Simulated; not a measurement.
# Cr(100) / 3 layers LiF / Cr(100): current against voltage, part 2 of 2

Wanted: I(V), the biased transmission and the potential profile of Cr(100) / 3 layers LiF / Cr(100).

unnamed code; plane-wave DFT, PBE+D3(BJ), PAW files; relaxation of a short slab with its lowest layers held; PAW set soft_1 (the session's first sound run).

So far. Step 2 (Relaxation of a short slab): One spacing between layers goes from 2.90 Å at the start to 2.05 Å. The largest force component on a free atom ends at 0.012 eV/Å, under the tolerance of 0.03, after 16 steps.

### Step 3. Current against voltage

Bulk layers are now laid under and over the relaxed middle, so that the leads repeat exactly. The density is solved on a 7×7 mesh with one point along the slab's normal, since vacuum closes the cell; the transmission takes a finer 18×18 mesh, because tunnelling weighs small parts of the zone. The current is taken at 300 K, and the energy step of 0.036 eV resolves that Fermi function; the density is filled with the wider smearing of 0.1 eV, which the coarser mesh needs. The outer part of each lead acts as a reservoir.

This step: plane-wave DFT, PBE, PAW files; density and current solved under bias between two reservoirs (Landauer), middle relaxed in a short slab, bulk layers laid on; PAW set soft_1.

System of this step: Cr(100) / 3 layers LiF / Cr(100). The cell holds 37 atoms: 31 Cr, 3 F and 3 Li. Its edges and angles: a = 2.884 Å, b = 2.884 Å, c = 63.498 Å, α = 90.0°, β = 90.0°, γ = 90.0°. It derives from LiF and Cr. Regions: left lead, 16 atoms (16 Cr); barrier, 6 atoms (3 F and 3 Li); right lead, 15 atoms (15 Cr). Vacuum lies along c.

Input file input.yaml:

```yaml
crystal:
  lattice:
    - [2.8839, 0.0, 0.0]
    - [0.0, 2.8839, 0.0]
    - [0.0, 0.0, 63.4984556329]
  atoms:
    - { symbol: Cr, position: [0.5, 0.5, 0.1102389016] }
    - { symbol: Cr, position: [0.0, 0.0, 0.1329473279] }
    - { symbol: Cr, position: [0.5, 0.5, 0.1556557542] }
    - { symbol: Cr, position: [0.0, 0.0, 0.1783641805] }
    - { symbol: Cr, position: [0.5, 0.5, 0.2010726068] }
    - { symbol: Cr, position: [0.0, 0.0, 0.2237810331] }
    - { symbol: Cr, position: [0.5, 0.5, 0.2464894594] }
    - { symbol: Cr, position: [0.0, 0.0, 0.2691978857] }
    - { symbol: Cr, position: [0.5, 0.5, 0.291906312] }
    - { symbol: Cr, position: [0.0, 0.0, 0.3146147383] }
    - { symbol: Cr, position: [0.5, 0.5, 0.3373231646] }
    - { symbol: Cr, position: [0.0, 0.0, 0.3600315909] }
    - { symbol: Cr, position: [0.5, 0.5, 0.3827400172] }
    - { symbol: Cr, position: [0.0, 0.0, 0.4054484435] }
    - { symbol: Cr, position: [0.5, 0.5, 0.4286839026] }
    - { symbol: Cr, position: [0.0, 0.0, 0.4476924429] }
    - { symbol: F, position: [0.0, 0.0, 0.4814006886] }
    - { symbol: Li, position: [0.5, 0.5, 0.4801612881] }
    - { symbol: F, position: [0.5, 0.5, 0.5121822272] }
    - { symbol: Li, position: [0.0, 0.0, 0.5122749292] }
    - { symbol: F, position: [0.0, 0.0, 0.5430012196] }
    - { symbol: Li, position: [0.5, 0.5, 0.5444385695] }
    - { symbol: Cr, position: [0.0, 0.0, 0.5767636827] }
    - { symbol: Cr, position: [0.5, 0.5, 0.5945515565] }
    - { symbol: Cr, position: [0.0, 0.0, 0.6172599828] }
    - { symbol: Cr, position: [0.5, 0.5, 0.6399684091] }
    - { symbol: Cr, position: [0.0, 0.0, 0.6626768354] }
    - { symbol: Cr, position: [0.5, 0.5, 0.6853852617] }
    - { symbol: Cr, position: [0.0, 0.0, 0.708093688] }
    - { symbol: Cr, position: [0.5, 0.5, 0.7308021143] }
    - { symbol: Cr, position: [0.0, 0.0, 0.7535105406] }
    - { symbol: Cr, position: [0.5, 0.5, 0.7762189669] }
    - { symbol: Cr, position: [0.0, 0.0, 0.7989273932] }
    - { symbol: Cr, position: [0.5, 0.5, 0.8216358195] }
    - { symbol: Cr, position: [0.0, 0.0, 0.8443442458] }
    - { symbol: Cr, position: [0.5, 0.5, 0.8670526721] }
    - { symbol: Cr, position: [0.0, 0.0, 0.8897610984] }
kpoints:
  mp_grid: { grid: [7, 7, 1] }
hamiltonian:
  xc: pbe
  pseudopotentials: { kind: paw, paw: { folder: soft_1 } }
scf:
  occupations: { method: fermi_dirac, width: 0.1 }
  max_iter: 80
output:
  current_voltage:
    leads: [[5, 7], [30, 32]]
    bias: [0.25, 0.5, 1.0]
    kmesh: [18, 18]
    de: 0.036
    electrode_ends: [15, 22]
  write_potential: true
  write_density: true
  volumetric_format: npy
  elf: true
```

Command:

```bash
$ dft run input.yaml --threads 4 --pin off --max-ram 15360MiB --backend cpu --events-out ev --progress --plain --runs-dir out
```

Numbers of over 12 decimals in the logs are rounded to 6 here.

The log of the run:

```text
[...]
Crystal: 37 atoms, lattice volume = 528.109 Å³
Basis set: ecut = 420 eV, 10273 PW (Γ)
Bands: 279, of which v1, the nominal top of the filled ones, is band 232 counted from 1 (231 counted from 0)
Symmetry: 8 space group operations
[...]
k-points: 10 of 49
[...]
SCF iter   1: F=—  HF=-107809.605972 eV  |F-HF|=—  |Δ(HF+E_count)|=         —  Δρ=2.19e-1  dr2=1.50e3  ethr=3.10e-3  ⟨swp⟩=6.6  Hψ=11181  notcnv=0
[...]
SCF iter  18: F=-107750.952698 eV  HF=-107750.952698 eV  |F-HF|=4.26e-8  |Δ(HF+E_count)|=   1.39e-8  Δρ=1.24e-6  dr2=5.26e-8  ethr=2.16e-11  ⟨swp⟩=14.6  Hψ=10070  notcnv=0
SCF 1 converged in 18 iterations: F = -107750.952698 eV  dr2 = 5.26e-8
[...]
bias +0 V, iteration  1: dr2 2.61e-2 eV, mean Fermi level 12.9689 eV
bias +0 V, iteration  2: dr2 7.45e-3 eV, mean Fermi level 12.9725 eV
bias +0 V, iteration  3: dr2 1.79e-3 eV, mean Fermi level 12.9705 eV
bias +0 V, iteration  4: dr2 3.74e-4 eV, mean Fermi level 12.9706 eV
bias +0 V, iteration  5: dr2 9.34e-5 eV, mean Fermi level 12.9709 eV
bias +0 V, iteration  6: dr2 5.12e-6 eV, mean Fermi level 12.9711 eV
bias +0 V, iteration  7: dr2 6.25e-7 eV, mean Fermi level 12.9712 eV
bias +0 V, iteration  8: dr2 1.39e-7 eV, mean Fermi level 12.9712 eV
bias +0 V, iteration  9: dr2 4.04e-8 eV, mean Fermi level 12.9713 eV
bias +0.25 V, iteration  1: dr2 3.26e2 eV, mean Fermi level 12.9680 eV
bias +0.25 V, iteration  2: dr2 7.90e1 eV, mean Fermi level 12.9695 eV
bias +0.25 V, iteration  3: dr2 1.79e0 eV, mean Fermi level 12.9646 eV
bias +0.25 V, iteration  4: dr2 2.91e-2 eV, mean Fermi level 12.9685 eV
bias +0.25 V, iteration  5: dr2 2.90e-3 eV, mean Fermi level 12.9680 eV
bias +0.25 V, iteration  6: dr2 6.45e-4 eV, mean Fermi level 12.9681 eV
bias +0.25 V, iteration  7: dr2 2.09e-4 eV, mean Fermi level 12.9682 eV
bias +0.25 V, iteration  8: dr2 3.95e-5 eV, mean Fermi level 12.9682 eV
bias +0.25 V, iteration  9: dr2 1.28e-5 eV, mean Fermi level 12.9682 eV
bias +0.25 V, iteration 10: dr2 1.56e-6 eV, mean Fermi level 12.9682 eV
bias +0.25 V, iteration 11: dr2 1.77e-7 eV, mean Fermi level 12.9682 eV
bias +0.25 V, iteration 12: dr2 2.42e-8 eV, mean Fermi level 12.9682 eV
bias +0.5 V, iteration  1: dr2 1.08e-5 eV, mean Fermi level 12.9652 eV
bias +0.5 V, iteration  2: dr2 1.42e-6 eV, mean Fermi level 12.9652 eV
bias +0.5 V, iteration  3: dr2 1.03e-6 eV, mean Fermi level 12.9652 eV
bias +0.5 V, iteration  4: dr2 1.14e-6 eV, mean Fermi level 12.9651 eV
bias +0.5 V, iteration  5: dr2 3.15e-7 eV, mean Fermi level 12.9651 eV
bias +0.5 V, iteration  6: dr2 1.08e-7 eV, mean Fermi level 12.9651 eV
bias +0.5 V, iteration  7: dr2 1.94e-8 eV, mean Fermi level 12.9651 eV
bias +1 V, iteration  1: dr2 7.67e-5 eV, mean Fermi level 12.9591 eV
bias +1 V, iteration  2: dr2 2.38e-5 eV, mean Fermi level 12.9589 eV
bias +1 V, iteration  3: dr2 5.22e-6 eV, mean Fermi level 12.9589 eV
bias +1 V, iteration  4: dr2 4.36e-6 eV, mean Fermi level 12.9588 eV
bias +1 V, iteration  5: dr2 1.50e-6 eV, mean Fermi level 12.9588 eV
bias +1 V, iteration  6: dr2 6.48e-7 eV, mean Fermi level 12.9588 eV
bias +1 V, iteration  7: dr2 4.90e-8 eV, mean Fermi level 12.9588 eV
transmission: 194 of 1870 steps passed
transmission: 374 of 1870 steps passed
[...]
transmission: 1870 of 1870 steps passed
[...]
SCF converged after 18 iterations
Free energy (F): -107750.952698 eV
[...]
Internal energy: -107749.871844 eV  (E = F + TS)
E sigma→0 (E₀):  -107750.412271 eV
Entropy (-TS):   -1.080854 eV (-29.212 meV/atom)
Fermi energy:    12.969942 eV
[...]
--- Band table (eV; the first three rows and the last of 10) ---
  k-point 0: bands = [... 228 lower, 12.6462, 12.6879, 12.7441, 12.7441, 12.7563, 12.7918, 12.7923, 12.8532, ... 43 higher]
  k-point 1: bands = [... 228 lower, 12.8352, 12.8688, 12.9706, 12.9778, 12.9784, 13.0549, 13.0675, 13.0783, ... 43 higher]
  k-point 2: bands = [... 228 lower, 12.7497, 12.8144, 12.8794, 13.0060, 13.0883, 13.1072, 13.1365, 13.2138, ... 43 higher]
  k-point 9: bands = [... 228 lower, 13.6364, 13.6581, 13.7106, 13.7983, 13.8804, 13.8807, 13.8817, 13.8819, ... 43 higher]
--- Current–voltage curve ---
  leads      : [5, 7] from 7.00 to 25.75 and [30, 32] from 37.75 to 56.50 Å, reservoirs outside 18.93 and 44.57
  electrodes : end at 28.43 and 36.62 Å
  density    : 543 bands, filled at a thermal energy of 1.000e-1 eV; current at 300 K
  bias (V)   current (A)   every other point   every other energy   edges, levels   drop (V)   electrons moved   misfit (meV)   iterations
        +0      0.0000e0            0.0000e0             0.0000e0        0.0000e0     +0.000            0.00e0           69.0   9
     +0.25     2.8455e-9           4.3247e-9            2.8526e-9       1.3414e-8     +0.249           2.31e-3           68.5   12
      +0.5     6.9562e-9           8.5470e-9            7.0084e-9       1.0982e-9     +0.498           4.63e-3           67.9   7
        +1     8.2783e-9           6.5504e-9            8.3109e-9       1.0677e-8     +0.996           9.25e-3           67.0   7
  At 0 V the conductance is 8.5077e-9 S, 1.0229e11 S/m².
```

The job ended after 25 min (4 threads of Arm Neoverse V2, shared host; peak memory 6.7 GiB).

Numbers from this step:

```
free energy                               : -107750.9527 eV
energy at zero smearing                   : -107750.4123 eV
Fermi energy                              : 12.97 eV
conductance at 0 V                        : 1.02e11 S/m²
conductance at 0 V per cell               : 1.10e-4 G₀
current at 0.25 V                         : 2.85e-9 A
voltage drop at 0.25 V                    : 0.2490 V
current at 0.5 V                          : 6.96e-9 A
voltage drop at 0.5 V                     : 0.4981 V
current at 1 V                            : 8.28e-9 A
voltage drop at 1 V                       : 0.9964 V
cell area                                 : 8.317 Å²
I/V at the lowest positive bias, per cell : 1.47e-4 G₀
```

Cell area 8.317 Å². Current through one cell, I against bias:

| bias (V) | current through one cell, I (nA) |
| --- | --- |
| 0.000 | 0 |
| 0.250 | 2.85 |
| 0.500 | 6.96 |
| 1.000 | 8.28 |

Curves for up to five of the biases; the window between the two Fermi levels is ±V/2. Table of transmission per spin, zone mean by energy, zero at the mean Fermi level; read off at these points:

```
energy (eV)      0 V  0.25 V   0.5 V     1 V
     -0.792        -       -       -  2.7e-4
     -0.720        -       -       -  7.7e-4
     -0.648        -       -       -  4.5e-4
     -0.540        -       -  3.1e-4  1.3e-4
     -0.468        -       -  4.0e-4  1.3e-4
     -0.396        -  4.9e-4  2.4e-4  1.7e-4
     -0.324        -  3.8e-4  1.8e-4  1.2e-4
     -0.252  0.00185  2.3e-4  2.0e-4  1.3e-4
     -0.144   1.8e-4  1.7e-4  3.5e-4  1.3e-4
     -0.072   1.1e-4  2.4e-4  2.0e-4  1.2e-4
      0.000   9.6e-5  9.7e-5  1.9e-4  1.1e-4
      0.072   1.5e-4  7.8e-5  3.1e-4  7.8e-5
      0.144   1.1e-4  9.0e-5  7.1e-5  7.0e-5
      0.252   1.0e-4  9.4e-5  6.6e-5  1.1e-4
      0.324        -  6.3e-5  5.4e-5  3.7e-5
      0.396        -  6.4e-5  5.2e-5  2.1e-5
      0.468        -       -  3.8e-5  1.7e-5
      0.540        -       -  3.7e-5  2.7e-5
      0.648        -       -       -  2.0e-5
      0.720        -       -       -  3.3e-5
      0.792        -       -       -  4.5e-5
```

Table of open channels of the leads at 0 V, zone mean by energy, zero at the Fermi level:

| energy (eV) | channels left | channels right |
| --- | --- | --- |
| -0.288 | 1.19 | 1.22 |
| -0.252 | 1.22 | 1.22 |
| -0.216 | 1.19 | 1.22 |
| -0.180 | 1.23 | 1.19 |
| -0.144 | 1.23 | 1.23 |
| -0.108 | 1.31 | 1.28 |
| -0.072 | 1.43 | 1.40 |
| -0.036 | 1.35 | 1.41 |
| 0.000 | 1.29 | 1.31 |
| 0.036 | 1.34 | 1.29 |
| 0.072 | 1.33 | 1.36 |
| 0.108 | 1.33 | 1.38 |
| 0.144 | 1.34 | 1.34 |
| 0.180 | 1.28 | 1.35 |
| 0.216 | 1.55 | 1.55 |
| 0.252 | 1.60 | 1.60 |
| 0.288 | 1.69 | 1.62 |

Hartree potential energy less that at 0 V, planar mean against z:

```csv
z (Å),0.25 V (eV),0.5 V (eV),1 V (eV)
2,0.0470,0.0944,0.190
4,0.0968,0.194,0.389
6,0.125,0.249,0.498
8,0.122,0.244,0.487
10,0.122,0.244,0.488
12,0.122,0.244,0.488
14,0.122,0.244,0.487
16,0.122,0.243,0.487
18,0.122,0.243,0.487
20,0.122,0.244,0.488
22,0.122,0.244,0.488
24,0.122,0.244,0.487
26,0.122,0.244,0.487
28,0.122,0.244,0.487
30,0.0937,0.187,0.374
32,0.0159,0.0317,0.0633
34,-0.0655,-0.131,-0.262
36,-0.127,-0.254,-0.507
38,-0.128,-0.255,-0.511
40,-0.128,-0.256,-0.512
42,-0.128,-0.256,-0.512
44,-0.127,-0.254,-0.509
46,-0.127,-0.254,-0.508
48,-0.128,-0.255,-0.510
50,-0.128,-0.256,-0.512
52,-0.128,-0.257,-0.513
54,-0.128,-0.256,-0.513
56,-0.128,-0.256,-0.512
58,-0.130,-0.259,-0.517
60,-0.0927,-0.185,-0.368
62,-0.0424,-0.0842,-0.167
```

Electrostatic potential energy in the ca plane at fractional y = 0.000, with atoms of Cr and F and Li within 0.2 Å of it. With pseudopotentials it is smooth inside the atoms' cores, unlike the true potential.

Values in eV, 5 rows by 16 columns, each cell a mean:
```
-19   0   3 -19   4  -7 -16   3 -16   6  -9   2 -13  -2 -18   6
  3  12  12   3  12   9   4  13  13  13  11  13  13  11   3  12
 13  14  14  13  14  13  13  14  14  14  13  14  14  14  12  13
 -8   8  10  -8  10   4  -5  12   7  11   7  12   7   7  -7  11
-17  -3   1 -17   1  -9 -16  -2 -22   3 -16  -2 -20  -5 -16   4
```
Columns run along c (16.0 Å, from fractional 0.35 to 0.61 of the cell; values clipped at the 3rd and 97th percentile), rows up along a (2.9 Å). Atoms in or near the plane, at fractional coordinates: Cr at (0.36, 0.00), Cr at (0.41, 0.00), Cr at (0.45, 0.00), F at (0.48, 0.00), Li at (0.51, 0.00), F at (0.54, 0.00), Cr at (0.58, 0.00).

Valence density in the ca plane at fractional y = 0.000, with atoms of Cr and F and Li within 0.2 Å of it. It is the smooth field of the valence electrons, not physical close to the nuclei.

Ten even steps from '0' (0 e/Å³) to '9' (20 e/Å³), each cell a mean:
```
03641002420001100024100156200014730000156300
00110000000000000000000011000001100000011000
00000000000000000000000000000000000000000000
00000000000000000000000000000000000000000000
00000000000000000000000000000000000000000000
00000000000000000000000000000000000000000000
01320001210000000012100023100002410000023100
04961003630003300046200179300016940000179400
```
Columns run along c (16.0 Å, from fractional 0.43 to 0.69 of the cell), rows up along a (2.9 Å). Atoms in or near the plane, at fractional coordinates: Cr at (0.45, 0.00), F at (0.48, 0.00), Li at (0.51, 0.00), F at (0.54, 0.00), Cr at (0.58, 0.00), Cr at (0.62, 0.00), Cr at (0.66, 0.00).

ELF in the ca plane at fractional y = 0.000, with atoms of Cr and F and Li within 0.2 Å of it. It is the smooth field of the valence electrons, not physical close to the nuclei.

Ten even steps from '0' (0.15 × 1e-1) to '9' (9.57 × 1e-1), each cell a mean:
```
68731422687223148741487784068216877612686223
33323432333134223320268862000004787401333244
11134443211244421111024420000001343101112344
43344444433444444332000000000000000013344444
32244444322344432221011100000000121012223444
12223542221234322210146641000002676301222244
56522422465224236630378873034116888611565233
79731312797323159851485684089417757712797322
```
Columns run along c (16.0 Å, from fractional 0.35 to 0.61 of the cell), rows up along a (2.9 Å). Atoms in or near the plane, at fractional coordinates: Cr at (0.36, 0.00), Cr at (0.41, 0.00), Cr at (0.45, 0.00), F at (0.48, 0.00), Li at (0.51, 0.00), F at (0.54, 0.00), Cr at (0.58, 0.00).

The biased cycles converged, and the potential of a lead differs from one period to the next by at most 69 meV, more than the few hundredths of an eV wanted.

By hand: at 1 V the transmission averages 9.8e-5 per spin between −V/2 and V/2, so I ≈ G0 T V = 7.748×10⁻⁵ S × 9.8e-5 × 1 V = 7.6e-9 A, against 8.3e-9 A from the program's sum. The plain mean is rough: it gives the window sharp edges and knows nothing of levels between the steps.

### Step 4. Differences of the sweep

This step: plane-wave DFT, PBE, PAW files; density and current solved under bias between two reservoirs (Landauer), differences of the sweep; PAW set soft_1.

dI/dV by differences against bias:

```csv
bias (V),dI/dV by differences (G0 a cell)
0.125,1.5e-4
0.375,2.1e-4
0.750,3.4e-5
```

### Step 5. Summary of results

| Quantity | Value |
| --- | --- |
| conductance at 0 V | 1.0e11 S/m² |
| current density at 0.25 V | 3.42e10 A/m² |
| current density at 0.5 V | 8.36e10 A/m² |
| current density at 1 V | 9.95e10 A/m² |
| voltage drop at 1 V | 0.996 V |

The junction passes 1.0e11 A/m² at 1 V and has a conductance of 1.0e11 S/m² at 0 V. With 1.1e-4 G0 per surface cell the junction is in the tunnelling regime. 99.6 % of the bias falls between the cuts in the two leads at 1 V, the rest at the reservoirs. The conductance at 0 V is 0.75 times I/V at 0.25 V: the 0 V transmission averaged over ±0.125 eV is 1.2e-4; the step from there to 1.5e-4 is the change of the transmission under bias. The leads' potential fails to repeat by up to 69 meV, more than the few hundredths of an eV wanted. The program's estimate of what unresolved edges and levels may hide is 4.7 times the current at worst; it passes a fifth at 0.25 and 1 V, so those currents, and ratios taken from them, are uncertain by as much. On every other k-point the current differs by up to 52 % (at 0.25 V), so these currents give the order of magnitude alone. A semilocal functional makes the barrier's gap too small, which is expected to leave the current too high. The runs have no spin polarisation, although Cr can order magnetically, which would change the channels. The LiF is strained by 1.3 % in plane.

[Logs are printed without paths, hosts, clocks, repeated set-up lines and the standing remarks that a program may print on its own settings, such as how far it seeks lower states.]

[Hosts, paths, dates, database ids (printed as entryN), source tags and the programs' standing remarks are cut or masked in the printed files.]
